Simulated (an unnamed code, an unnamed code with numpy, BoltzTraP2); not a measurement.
## LiBiSe2 (invented, alpha-NaFeO2 type): hole mobility, acoustic against temperature, fitted and tested on a withheld row

System: LiBiSe2 (invented, alpha-NaFeO2 type), 1 Li, 1 Bi and 2 Se in the cell, space group R-3m. Cell as run: a = 6.814, b = 6.814, c = 6.814 Å, angles 34.5, 34.5, 34.5°, 4 atoms. From the study “What limits the mobility in LiBiSe2 (invented, alpha-NaFeO2 type)”.

Method: DFT LDA, scalar-relativistic, plane waves, PAW (unnamed code). Settings shared by all rows: cutoff 420 eV. The relaxation-time mobilities include in-scattering, computed again from the inputs after a first pass without it. The continuum model cannot tell whether a carrier traps itself on a few atoms, as holes do in many halides and oxides. Two models stand side by side: the polaron model dresses the carrier and counts polar modes alone, while the relaxation-time model keeps the bare mass and adds acoustic and impurity scattering, so their mobilities need not agree. Hellwarth's formula also reads low where kT is well under the phonon energy, by about 3kT/2ħω. These are closed-form models on parabolic, isotropic bands, good for trends.

Models at n = N_ionised = 1e16 cm^-3; no intervalley or optical deformation scattering.

Results; the value marked ? is withheld:

| temperature (K) | hole mobility, acoustic (cm²/Vs) |
| --- | --- |
| 100 | 2580 |
| 150 | 1400 |
| 200 | ? |
| 300 | 496 |
| 400 | 322 |
| 500 | 231 |
| 700 | 139 |

What hole mobility, acoustic should the row at temperature = 200 K hold? Fit a suitable law to the other rows.

**Law.** Phonon-limited mobilities often follow a power of the temperature over a limited range, a straight line of ln μ against ln T. Only rows from 200 K up are used. In symbols, ln μ = c0 + c1 ln T, with hole mobility, acoustic in cm²/Vs.

**Fit.** Least squares on 4 rows: the means are 6.11525 for ln T and 5.58953 for ln μ; the sums about the means are Sxx = 0.384441 and Sxy = -0.576908. So c1 = Sxy/Sxx = -1.5006 and c0 = 5.58953 − c1 × 6.11525 = 14.766.

| temperature (K) | ln T | ln μ | computed | fit | computed − fit |
| --- | --- | --- | --- | --- | --- |
| 300 | 5.7038 | 6.2066 | 496 | 496.1 | -0.1 |
| 400 | 5.9915 | 5.7746 | 322 | 322.2 | -0.2 |
| 500 | 6.2146 | 5.4424 | 231 | 230.5 | 0.5 |
| 700 | 6.5511 | 4.9345 | 139 | 139.1 | -0.1 |

The exponent is c1 = -1.5, so μ goes as T^-1.5 over this range. This recovers the T^(−3/2) law that the deformation-potential formula has built in.

**Prediction.** At temperature = 200 K, ln T = 5.2983, the fit gives ln μ = 6.8154, so the law predicts 911.8 cm²/Vs. The computed value is 912 cm²/Vs, within one unit of its last digit of the prediction. The row lies beyond the fitted rows, so this is an extrapolation.

Wall times in the study that this comes from, which may hold more runs than are used here (LDA, LiBiSe2, 4 atoms), all on 2 threads of AMD EPYC 9R45 (Zen 5), shared host:

| program | run | k-mesh | cutoff | dense mesh | runs | wall time |
| --- | --- | --- | --- | --- | --- | --- |
| unnamed code | SCF | 6×6×6 | 420 eV | – | 3 | 1 to 15 s each |
| unnamed code | cell relaxation | 6×6×6 | 420 eV | – | 1 | 4.7 s |
| unnamed code | cell relaxation | 9×9×9 | 420 eV | – | 2 | 4.9 to 8.2 s each |
| unnamed code | SCF, dense-mesh levels and bands, from a saved state | 9×9×9 | 420 eV | 18×18×18 | 1 | 13 s |
| unnamed code | SCF and states at listed k-points, from a saved state | 9×9×9 | 420 eV | – | 3 | 3 to 6.6 s each |
| BoltzTraP2 | BoltzTraP2 interpolation and integration | – | – | 18×18×18 | 1 | 5.1 s |
| unnamed code | relaxation of atoms and states at listed k-points | 6×6×6 | 420 eV | – | 6 | 3.1 to 5.9 s each |
| unnamed code | DFPT phonons | 9×9×9 | 420 eV | – | 1 | 3.5 min |

[Hosts, paths, dates, database ids (printed as entryN), source tags and the programs' standing remarks are cut or masked in the printed files.]
